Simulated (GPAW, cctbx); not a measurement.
## How far are the atoms of Be2BiSb2 from free atoms?

Aim: compute the bonding part of the density of Be2BiSb2, find which reflections carry it, and see how it biases an ordinary refinement.

The cell comes from substitution in a known structure type and wasn't matched to any measured phase. All numbers below are calculated.

### 1. Find the equilibrium geometry

The density hangs on the geometry, so cell and atoms are relaxed first, with the symmetry held. The cutoff is set higher than for the density because stress converges slowly with plane waves.

Settings: GPAW 26.7.0, PBE, 570 eV, 5×5×5 k-points, Fermi–Dirac width 0.1 eV, BFGS to 0.03 eV/Å.

```text
cell
1.0
     0.000000000   -4.285000000    0.000000000
     4.285000000    0.000000000    0.000000000
    -2.142500000    2.142500000    5.324000000
Bi Sb Be
1 2 2
Direct
0.000000000 0.000000000 0.000000000
0.635300000 0.635300000 0.270600000
0.364700000 0.364700000 0.729400000
0.750000000 0.250000000 0.500000000
0.250000000 0.750000000 0.500000000
```

```console
$ OMP_NUM_THREADS=1 mpirun -n 4 gpaw python run.py > gpaw.log
```

```text
BFGS:    0      -17.883151        1.243478
BFGS:    1      -17.939696        1.139503
BFGS:    2      -18.218136        0.381310
BFGS:    3      -18.241862        0.164128
...
BFGS:   19      -19.398809        0.105358
BFGS:   20      -19.399858        0.030199
BFGS:   21      -19.400244        0.013838
cell  3.8021 3.8021 8.0293  103.70 103.70 90.00
volume 109.371 A^3, largest force 0.006 eV/A, largest stress 0.10 GPa
```

The cell moved far, while the k-mesh and basis were chosen for the start, so the final shape may be somewhat biased.

After 21 steps the volume has changed by +11.9 % and the energy by -1.517 eV; the largest stress left is 0.10 GPa. It took 9.2 min on 4 cores of Intel(R) Xeon(R) Platinum 8488C (Sapphire Rapids) (shared host), peak memory 1.7 GiB.

Relaxed structure: I4/mmm (no. 139), a = 3.8021 Å, b = 3.8021 Å, c = 15.1316 Å, α = 90.00°, β = 90.00°, γ = 90.00°.

```csv
atom,mult.,x,y,z
Bi1,2,0,0,0
Sb1,4,1/2,1/2,0.1403
Be1,4,0,1/2,1/4
```

### 2. Density and charge transfer

X-rays see the whole electron density, so the PAW density is rebuilt with its core regions. Subtracting spherical free atoms from the same code cancels the cores and leaves the deformation density Δρ, the part due to bonding.

Settings: PBE, 450 eV, 6×6×6 k-points, Fermi–Dirac width 0.1 eV; primitive cell of 5 atoms.

```console
$ OMP_NUM_THREADS=1 mpirun -n 4 gpaw python run.py > gpaw.log
```

```text
|iter:   1|       0s |  -20.162340 | +0.35 |       |
|iter:   2|       3s |  -19.704584 | -1.67 | -1.33 |
|iter:   3|       6s |  -19.275740 | -1.68 | -1.43 |
...
|iter:   8|      20s |  -19.264191c| -5.95 | -3.85 |
|iter:   9|      23s |  -19.264191c| -6.80 | -4.37c|
|iter:  10|      25s |  -19.264191c| -7.52c| -5.07c|
```

```text
gpts.py:43: UserWarning: Initial realspace grid (20,20,40) inconsistent with symmetries.
gpts.py:43: UserWarning: Initial realspace grid (20,20,40) inconsistent with symmetries.
gpts.py:43: UserWarning: Initial realspace grid (20,20,40) inconsistent with symmetries.
gpts.py:43: UserWarning: Initial realspace grid (20,20,40) inconsistent with symmetries.
gpts.py:70: UserWarning: Using symmetrized grid: (40,40,40).
gpts.py:70: UserWarning: Using symmetrized grid: (40,40,40).
gpts.py:70: UserWarning: Using symmetrized grid: (40,40,40).
gpts.py:70: UserWarning: Using symmetrized grid: (40,40,40).
grid (80, 80, 80)  electrons 193.000  moved by bonding 0.601 e
deformation density beyond 0.5 A of the nuclei: max 0.050, min -0.063 e/A^3
atom        x       y       z   Voronoi charge  moment
Bi1    0.0000  0.0000  0.0000      0.170       0.00
Sb2    0.6403  0.6403  0.2806     -0.012       0.00
Sb3    0.3597  0.3597  0.7194     -0.012       0.00
Be4    0.7500  0.2500  0.5000     -0.073       0.00
Be5    0.2500  0.7500  0.5000     -0.073       0.00
mean inner potential of superposed free atoms 18.073 V
total magnetic moment 0.000 muB
```

Deformation density in a plane through the shortest contact of the Sb atom at the origin, in 0.01 e/Å³ (clipped at ±99); x from -1.6 to 4.1 Å, y from 2.4 down to -2.4 Å:

```text
 -1  -1  -1  -1  -2  -3   .   .   .   3   5   1  -3   .   .  -3
 -1  -1  -1  -1  -1  -1   4   .   4   2   4   1  -4   .   .  -2
 -1  -1  -1   0   1   3   3   1   0   1   3   3  -2  -3  -3  -2
  0   0   0   0   2   4   5   3   2   2   2   4   4   3   0  -1
  0   0  -1  -3  -3  -2   1   3   3   1   0   2   4   4   2   0
  0   0  -1  -2   .  -2  -4   2   4   1   2   .   2   0   0  -1
  1   1   1  -4   .   .  -3   2   5   3   .   .   3  -3  -2  -1
  1   1   1   0   .  -3  -3   2   4   1   2   .   0  -2  -1  -1
  1   2   1   1   0  -2  -2   1   1  -1  -3  -2   0   1   0  -1
  0   1   1   1   0  -1  -1   0   0  -1  -2   0   1   1   0  -2
 -1   0   1   0   0   0   0  -1  -1  -1  -1  -1   0   0  -1  -2
 -1   0   0   0   0   0  -1  -1  -1  -1  -1  -1  -2  -1   .   .
  0   0   0   0   0  -1  -1  -1  -1  -1  -1  -1  -2   0   .   .
```

Atoms in or within 0.15 Å of the plane: Sb (0.0, 0.0), Sb (3.6, 2.3), Be (2.5, 0.0), Be (4.0, -2.3), Be (1.1, 2.3) Å. Dots mark points within about 0.45 Å of a nucleus; large values next to them are atomic features.

Be gains most (-0.07 e) and Bi loses most (+0.17 e), which isn't the order of electronegativity: valence and coordination count too, and Voronoi cells cut space at the midplane whatever the atoms' sizes. Such charges fall far short of formal ones, since overlapping free atoms already put density on their neighbours. Along the shortest contact from the Sb atom at the map's origin, Sb–Be at 2.52 Å, Δρ is +0.05 e/Å³ at the midpoint and highest, +0.05, 1.39 Å from Sb (points within 0.5 Å of a nucleus left out): little piles up between the atoms. At the midpoints of other shortest contacts it is +0.02 (Be–Be, 2.69 Å) e/Å³. Point values carry grid noise of about 0.01 e/Å³. The run needed 10 iterations, 49 s.

### 3. From the density to structure factors

The Fourier components of Δρ, added to those of the free atoms, give the static X-ray structure factors; the Mott–Bethe relation turns them into the Fourier components V of the potential that fast electrons feel.

```text
static structure factors of the conventional cell: F in electrons, V (Mott-Bethe) in volts
   h  k  l      d  |F| table  |F| free   |F| DFT   change   |V| free  |V| DFT  change %
   0  0  2  7.5658   109.939   109.802   109.395   -0.407     1.430    1.917     34.1
   0  0  4  3.7829     5.266     5.334     5.096   -0.238     0.525    0.596     13.6
   1  0  1  3.6875    36.707    36.570    36.304   -0.267     0.085    0.009    -89.3
   1  0  3  3.0361   297.909   297.897   297.888   -0.009     9.164    9.165      0.0
   1  1  0  2.6885   301.319   301.259   300.836   -0.424     7.988    8.052      0.8
   1  1  2  2.5333   117.704   117.682   117.891    0.209     3.404    3.376     -0.8
   0  0  6  2.5219   222.032   221.957   221.681   -0.276     5.245    5.282      0.7
   1  0  5  2.3678   186.905   186.866   186.708   -0.157     4.732    4.751      0.4
   1  1  4  2.1914    17.556    17.637    17.563   -0.074     2.158    2.166      0.3
   2  0  0  1.9010   287.103   287.060   286.783   -0.277     7.493    7.513      0.3
   0  0  8  1.8915   244.532   244.492   244.020   -0.472     6.299    6.334      0.6
   1  0  7  1.8792    18.048    18.054    17.665   -0.390     1.381    1.410      2.1
   2  0  2  1.8437    93.835    93.826    94.019    0.193     1.223    1.209     -1.1
   1  1  6  1.8393   216.675   216.632   216.472   -0.160     5.436    5.447      0.2
```

The largest X-ray change is -0.47 e on 008, 0.2 % of |F|. For electrons V goes as (Z − F)/g², so a change of F counts against Z − F, which is small at low angle and wherever the atoms' terms cancel: |V| of 002 moves by +34.1 % (1.43 to 1.92 V) against -0.4 % in |F|. The last three rows still change by up to 0.39 e; the table stops while the angles are still low. The tabulated Hartree–Fock atoms differ from the free DFT atoms by up to 0.14 e, so the choice of reference atom matters too.

### 4. Convergence

Cutoff and k-mesh: one is changed at a time, to find what the result needs.

```
         run  ΔF 008 (e)  ΔF 110 (e)  ΔF 002 (e)  q(Be) (e)  moved (e)   time
450 eV 6×6×6      -0.472      -0.424      -0.407     -0.073      0.601   49 s
250 eV 6×6×6      -0.466      -0.431      -0.403     -0.074      0.678   24 s
350 eV 6×6×6      -0.476      -0.426      -0.406     -0.072      0.601   38 s
750 eV 6×6×6      -0.470      -0.426      -0.407     -0.073      0.603  2 min
450 eV 2×2×2      -0.476      -0.205      -0.327     -0.063      0.662   23 s
450 eV 4×4×4      -0.453      -0.467      -0.375     -0.077      0.603   33 s
```

Within 0.01 e of the base on all three: 250 eV 6×6×6, 350 eV 6×6×6 and 750 eV 6×6×6; the cheapest takes 0.49 of the base's time. The largest error, 0.219 e, comes with 450 eV 2×2×2. The moved charge is off by up to 13 % among these runs. Times are from shared hosts.

### 5. What a spherical-atom refinement makes of it

Routine crystallography fits spherical atoms. To see the bias, intensities are simulated from tabulated atoms plus the DFT change ΔF, so that bonding alone can misfit (3638 reflections of the full sphere, merged to the counts below, to 0.5 Å, 1 % proportional noise plus counting noise, assumed isotropic U as listed, Δρ smeared by the mean U) and refined with cctbx over different ranges.

```csv
range,data,R1,GooF,U Bi1 (true 0.003),U Sb1 (true 0.0036),U Be1 (true 0.0074),largest shift (Å),"Δρ max, min (e/Å³)"
all data,318,0.0026,0.94,0.0030,0.0036,0.0080,0.0000,"0.36, -0.26"
"low resolution, d > 0.84",86,0.0024,0.97,0.0030,0.0035,0.0080,0.0000,"0.13, -0.15"
"high order, d < 0.75",209,0.0028,0.95,0.0030,0.0036,0.0080,0.0000,"0.33, -0.25"
"occupancies free, d > 0.7",131,0.0023,0.89,0.0030,0.0036,0.0079,0.0002,"0.15, -0.16"
```

With all data GooF is 0.94, so at this noise the bonding hardly shows; the top residual peak lies 1.51 Å from Sb and 1.91 Å from Be. No U is off by more than 3 s.u. at low resolution. With Bi1 held at 1 and the scale free, the other occupancies refine to Sb1 1.000(0.001) and Be1 1.000(0.013), within three s.u. of full.

### 6. Answer

Bonding moves 0.60 e in the primitive cell of Be2BiSb2 and changes the structure factors of the conventional cell in the table above by at most 0.47 e (008, 0.2 %), and among reflections above 2 % of the strongest by up to 2.2 % (107). The shortest bond, Sb–Be, has Δρ = +0.05 e/Å³ at its midpoint. Within 0.01 e of the base on all three: 250 eV 6×6×6, 350 eV 6×6×6 and 750 eV 6×6×6; the cheapest takes 0.49 of the base's time. The largest error, 0.219 e, comes with 450 eV 2×2×2. The moved charge is off by up to 13 % among these runs. With all data GooF is 0.94, so at this noise the bonding hardly shows. Limits: static density, frozen cores, no spin–orbit coupling.

[Outputs are excerpts: Python notices, other lines and further rows are left out; steps that failed or that the build refused (PBEsol, TPSS) are not shown.]

[Logs are printed without paths, hosts, clocks, repeated set-up lines and the standing remarks that a program may print on its own settings, such as how far it seeks lower states.]
